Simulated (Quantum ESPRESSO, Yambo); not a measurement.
# Quasiparticle gap of Ti2CO2 (MXene monolayer) in Yambo, part 2 of 3

How does a plane-wave GW calculation on Ti2CO2 (MXene monolayer) run from the first input to the gap?

Quantum ESPRESSO 7.5 and Yambo 5.3.0; PBE and many-body steps on it, plane waves. Known limits of the many-body steps: not at the basis limit.

So far. Step 2 (Ground state): The gap is indirect, with the least direct gap 0.31 eV higher. Step 3 (Bands along the symmetry lines): The gap is 0.345 eV, as in the run before at this level.

## (4) Empty states on the mesh, 6×6×1 mesh, 87 bands

Level of this step: DFT, PBE, plane waves, norm-conserving pseudopotentials (Quantum ESPRESSO).

The sums over transitions need many empty states on a uniform mesh; this step solves for them.

pw.in reads:

```
&control
  calculation = 'nscf'
  prefix = 'x'
  outdir = 'o'
  pseudo_dir = 'pseudo'
/
&system
  ibrav = 0
  nat = 5
  ntyp = 3
  ecutwfc = 76.0
  nbnd = 87
  force_symmorphic = .true.
/
&electrons
  conv_thr = 1e-9
  electron_maxstep = 80
  diago_full_acc = .true.
  diago_thr_init = 5e-6
/
ATOMIC_SPECIES
  C 12.011 C.upf
  Ti 47.867 Ti.upf
  O 15.999 O.upf
CELL_PARAMETERS angstrom
  3.0291313401 -0.0000000000 0.0000000000
  -1.5145656700 2.6233046919 0.0000000000
  0.0000000000 0.0000000000 18.0000000000
ATOMIC_POSITIONS crystal
  C 0.0000000000 0.0000000000 0.5000000000
  Ti 0.3333333333 0.6666666667 0.5725987754
  Ti 0.6666666667 0.3333333333 0.4274012246
  O 0.6666666667 0.3333333333 0.6228030389
  O 0.3333333333 0.6666666667 0.3771969611
K_POINTS automatic
  6 6 1 0 0 0
```

Run with:

```bash
$ OMP_NUM_THREADS=1 mpirun -n 4 pw.x -nk 4 -in pw.in > pw.out
```

The log of the run:

```text
[banner, memory and clock lines left out]
Program PWSCF v.7.5 starts

     Atomic positions and unit cell read from directory:
     o/x.save/

     Message from routine setup:
     using ibrav=0 with symmetry is DISCOURAGED, use correct ibrav instead

     G-vector sticks info

     bravais-lattice index     =            0
     lattice parameter (alat)  =       5.7242  a.u.
     unit-cell volume          =     965.2414 (a.u.)^3
     number of atoms/cell      =            5
     number of atomic types    =            3
     number of electrons       =        40.00
     number of Kohn-Sham states=           87
     kinetic-energy cutoff     =      76.0000  Ry
     charge density cutoff     =     304.0000  Ry
     Exchange-correlation= PBE
                           (   1   4   3   4   0   0   0)

     celldm(1)=   5.724229  celldm(2)=   0.000000  celldm(3)=   0.000000
     celldm(4)=   0.000000  celldm(5)=   0.000000  celldm(6)=   0.000000

     crystal axes: (cart. coord. in units of alat)
               a(1) = (   1.000000  -0.000000   0.000000 )
               a(2) = (  -0.500000   0.866025   0.000000 )
               a(3) = (   0.000000   0.000000   5.942298 )

     reciprocal axes: (cart. coord. in units 2 pi/alat)
               b(1) = (  1.000000  0.577350 -0.000000 )
               b(2) = (  0.000000  1.154701 -0.000000 )
               b(3) = ( -0.000000 -0.000000  0.168285 )
     Pseudo is Norm-conserving + core correction, Zval =  4.0
     Generated using ONCVPSP code by D. R. Hamann
     Using radial grid of 1248 points,  4 beta functions with:
     Pseudo is Norm-conserving + core correction, Zval = 12.0
     Generated using ONCVPSP code by D. R. Hamann
     Using radial grid of 1586 points,  6 beta functions with:
     Pseudo is Norm-conserving + core correction, Zval =  6.0
     Generated using ONCVPSP code by D. R. Hamann
     Using radial grid of  936 points,  5 beta functions with:
     C                 4.00    12.01100     C ( 1.00)
     Ti               12.00    47.86700     Ti( 1.00)
     O                 6.00    15.99900     O ( 1.00)

     12 Sym. Ops., with inversion, found

   Cartesian axes

     site n.     atom                  positions (alat units)
         1        C      tau(   1) = (   0.0000000   0.0000000   2.9711488  )
         2        Ti     tau(   2) = (  -0.0000000   0.5773503   3.4025523  )
         3        Ti     tau(   3) = (   0.5000000   0.2886751   2.5397453  )
         4        O      tau(   4) = (   0.5000000   0.2886751   3.7008810  )
         5        O      tau(   5) = (  -0.0000000   0.5773503   2.2414166  )

     number of k points=     7
                       cart. coord. in units 2pi/alat
        k(    1) = (   0.0000000   0.0000000   0.0000000), wk =   0.0555556
        k(    2) = (   0.0000000   0.1924501   0.0000000), wk =   0.3333333
        k(    3) = (   0.0000000   0.3849002   0.0000000), wk =   0.3333333
        k(    4) = (   0.0000000  -0.5773503   0.0000000), wk =   0.1666667
        k(    5) = (   0.1666667   0.2886751   0.0000000), wk =   0.3333333
        k(    6) = (   0.1666667   0.4811252   0.0000000), wk =   0.6666667
        k(    7) = (   0.3333333   0.5773503   0.0000000), wk =   0.1111111

     Dense  grid:    86337 G-vectors     FFT dimensions: (  32,  32, 192)

     The potential is recalculated from file :
     o/x.save/charge-density

     Starting wfcs are   32 randomized atomic wfcs +   55 random wfcs

     Band Structure Calculation

     End of band structure calculation

          k = 0.0000 0.0000 0.0000 ( 10733 PWs)   bands (ev):

   -56.9179 -56.8922 -33.2851 -33.0936 -32.9775 -32.9775 -32.9619 -32.9619
   -18.0579 -17.9765 -10.2613  -5.0778  -4.2624  -4.2624  -3.9146  -3.9146
    -3.6885  -0.3365   0.7887   0.7887   1.4387   1.4387   2.2502   2.2502
[...]
30.5957  30.5957  31.1226  31.4726  31.4726  31.4825  31.4825

          k = 0.0000 0.1925 0.0000 ( 10750 PWs)   bands (ev):

[...]
32.2735  32.3141  32.5294  32.6504  32.9395  33.1455  33.2072

          k = 0.0000 0.3849 0.0000 ( 10776 PWs)   bands (ev):

[...]
25.5180  25.7115  26.2756  26.7476  27.1172  27.6139  28.1646  28.7579
    28.9459  29.3169  30.4296  30.6263  31.0888  31.6905  31.8029  32.1788
    32.3992  33.0604  33.0984  33.8798  34.0879  34.1752  34.2890

          k = 0.0000-0.5774 0.0000 ( 10810 PWs)   bands (ev):

     [... further k-points ...]

     highest occupied, lowest unoccupied level (ev):     0.7887    1.1335

     XML data file, pseudopotentials, collected wavefunctions
```

It took 13 s on 4 MPI ranks of Arm Neoverse V1, shared host; peak memory 0.62 GiB; 53 s of CPU time.

This step gave:

| Property | Result |
| --- | --- |
| gap | 0.3448 eV |
| k of the valence top | 0, 0, 0 |
| k of the conduction bottom | 0, -0.5, 0 |
| least direct gap | 0.6500 eV |
| k points computed | 7 |
| lowest point of the top converged band, above the valence top | 30.69 eV |

On this mesh the gap is 0.345 eV.

## (5) Conversion and set-up

This step: Yambo 5.3.0; conversion and set-up on PBE, plane waves, norm-conserving pseudopotentials.

The states are converted to the many-body program's format and the q mesh is built.

Run with:

```bash
$ (cd o/x.save; p2y > p2y.log; mv SAVE ../..); yambo > setup.log
```

The log of the run:

```text
 Yambo, version 5.3.0

 [02] CORE Variables Setup
 =========================

  [02.01] Unit cells
  ==================

  Cell kind             :  HCP
  Atoms in the cell     :  C  Ti  O
  number of C  atoms    :  1
  number of Ti atoms    :  2
  number of O  atoms    :  2

  List of atomic masses
  Mass of C     :  12.01100
  Mass of Ti    :  47.86700
  Mass of O     :  15.99900

  List of atomic coordinates    : [cc]
  C1       :   0.00000   0.00000  17.00754  order 1
  Ti1       : -0.22322E-09   3.3049       19.477      order 2
  Ti2       :   2.86211   1.65244  14.53808  order 3
  O1       :   2.86211   1.65244  21.18469  order 4
  O2       : -0.22322E-09   3.3049       12.830      order 5

  Alat factors          :   5.72423   4.95733  34.01507 [a.u.]
  Direct lattice volume :  965.2414 [a.u.]
  Direct lattice vectors:  A[ 1 ]  A[ 2 ]  A[ 3 ]
   A[ 1 ]:  1.000000 -0.000000  0.000000  [iru]
   5.724229 -0.000000  0.000000  [cc]
   A[ 2 ]: -0.500000  1.000000  0.000000  [iru]
  -2.862114  4.957327  0.000000  [cc]
   A[ 3 ]:  0.000000  0.000000  1.000000  [iru]
    0.00000   0.00000  34.01507  [cc]

  Recip. lattice volume :  0.256983 [a.u.]
  Recip. lattice vectors:  B[ 1 ]  B[ 2 ]  B[ 3 ]
   B[ 1 ]:  1.000000  0.500000  0.000000  [iku]
   1.097648  0.633727 -0.000000  [cc]
   B[ 2 ]:  0.000000  1.000000  0.000000  [iku]
   0.000000  1.267454 -0.000000  [cc]
   B[ 3 ]:  0.000000  0.000000  1.000000  [iku]
  -0.000000 -0.000000  0.184718  [cc]

  [02.02] Symmetries
  ==================

  Inversion symmetry    : yes
  Spatial inversion     : yes
  Inversion index       :   7
  K-space Time-reversal : no
  Magnetic symmetries   : no
  Group table correct   : yes
  Symmetries units      :  [cc]

   [S  1]:   1.0000       0.0000       0.0000      0.12520E-16   1.0000       0.0000       0.0000       0.0000       1.0000
   [S  2]:   1.0000       0.0000       0.0000     -0.38120E-10  -1.0000       0.0000       0.0000       0.0000      -1.0000
   [S  3]: -0.500000  0.866025  0.000000 -0.866025 -0.500000  0.000000  0.000000  0.000000  1.000000
[...]
[S 11]:  0.500000  0.866025  0.000000  0.866025 -0.500000  0.000000  0.000000  0.000000  1.000000
   [S 12]:  0.500000 -0.866025  0.000000 -0.866025 -0.500000  0.000000  0.000000  0.000000  1.000000

  [02.03] Reciprocal space
  ========================

  nG shells         :   4184
  nG charge         :   86337
  nG WFs            :  13551
  nC WFs            :  10842
  G-vecs. in first 80 shells:  [ Number ]
    1   3   5   7   9  11  13  19  31
    33   45   57   69   71   83   85   97  109
   111  123  125  137  143  155  157  169  181
[...]
717   741   753   765   789   801   825   837
  ...
  Shell energy in first 80 shells:  [ mHa ]
[...]
4641.79      4866.35      4918.91      4930.43      5170.66      5277.18      5292.85      5527.54      5622.54
[...]
K/Q-points units:
  rlu = crystal or reduced units; cc = cartesian coordinates; iku = interal k-units

  K [1]          [rlu]:  0.000000  0.000000  0.000000
         WF components:  10733
  K [2]          [rlu]:  0.000000  0.166667  0.000000
         WF components:  10750
  K [3]          [rlu]:  0.000000  0.333333  0.000000
         WF components:  10776
  K [4]          [rlu]:  0.000000 -0.500000  0.000000
         WF components:  10810
  K [5]          [rlu]:  0.166667  0.166667  0.000000
         WF components:  10798
  K [6]          [rlu]:  0.166667  0.333333  0.000000
         WF components:  10835
  K [7]          [rlu]:  0.333333  0.333333  0.000000
         WF components:  10842

  [02.05] Energies & Occupations
  ==============================

  [X] === General ===
  [X] Electronic Temperature                        :  0.000000  0.000000 [eV K]
  [X] Bosonic    Temperature                        :  0.000000  0.000000 [eV K]
  [X] Finite Temperature mode                       : no
  [X] El. density                                   :  0.27965E+24 [cm-3]
  [X] Fermi Level                                   :  0.788701 [eV]

  [X] === Gaps and Widths ===
  [X] Conduction Band Min                           :  0.344791 [eV]
  [X] Valence Band Max                              :  0.000000 [eV]
  [X] Filled Bands                                  :  20
  [X] Empty Bands                                   :   21   87
  [X] Direct Gap                                    :  0.649980 [eV]
  [X] Direct Gap localized at k                     :  1
  [X] Indirect Gap                                  :  0.344791 [eV]
  [X] Indirect Gap between kpts                     :   1   4
  [X] Last valence band width                       :  2.814655 [eV]
  [X] 1st conduction band width                     :  0.804903 [eV]

  E @ K [1]:  [eV]
  -57.70660 -57.68091 -34.07382 -33.88232 -33.76621 -33.76621 -33.75057 -33.75057
[...]
occ @ K [1]
[...]
E @ K [2]:  [eV]
[...]
occ @ K [2]
[...]
E @ K [3]:  [eV]
[...]
occ @ K [3]
[...]
E @ K [4]:  [eV]
[...]
occ @ K [4]
[...]
E @ K [5]:  [eV]
[...]
occ @ K [5]
[...]
E @ K [6]:  [eV]
[...]
occ @ K [6]
[...]
E @ K [7]:  [eV]
[...]
occ @ K [7]
[...]
0.000000  0.000000  0.000000  0.000000  0.000000  0.000000  0.000000  0.000000
   0.000000  0.000000  0.000000  0.000000  0.000000  0.000000  0.000000  0.000000

 [03] Transferred momenta grid and indexing
 ==========================================

 IBZ Q-points                                      :   7
 BZ  Q-points                                      :   36

 K/Q-points units:
 rlu = crystal or reduced units; cc = cartesian coordinates; iku = interal k-units

 Q [1]          [rlu]:  0.000000  0.000000  0.000000
 Q [2]          [rlu]:  0.24094E-17  0.16667       0.0000
 Q [3]          [rlu]:  0.48188E-17  0.33333       0.0000
 Q [4]          [rlu]: -0.72281E-17 -0.50000       0.0000
 Q [5]          [rlu]:  0.166667  0.166667  0.000000
 Q [6]          [rlu]:  0.166667  0.333333  0.000000
 Q [7]          [rlu]:  0.333333  0.333333  0.000000

  [03.01] X indexes
  =================

   [03.01.01] Sigma indexes
   ========================

 [06] Game Over & Game summary
```

(Continued in part 3 of 3.)

[Paths, hosts, dates, memory and timing lines, banners, echoed tables and standing remarks are left out of the program output.]

[Logs are printed without paths, hosts, clocks, repeated set-up lines and the standing remarks that a program may print on its own settings, such as how far it seeks lower states.]

[Runs of the session that timed out or met a known fault of the program may be left out.]

[Hosts, paths, dates, database ids (printed as entryN), source tags and the programs' standing remarks are cut or masked in the printed files.]
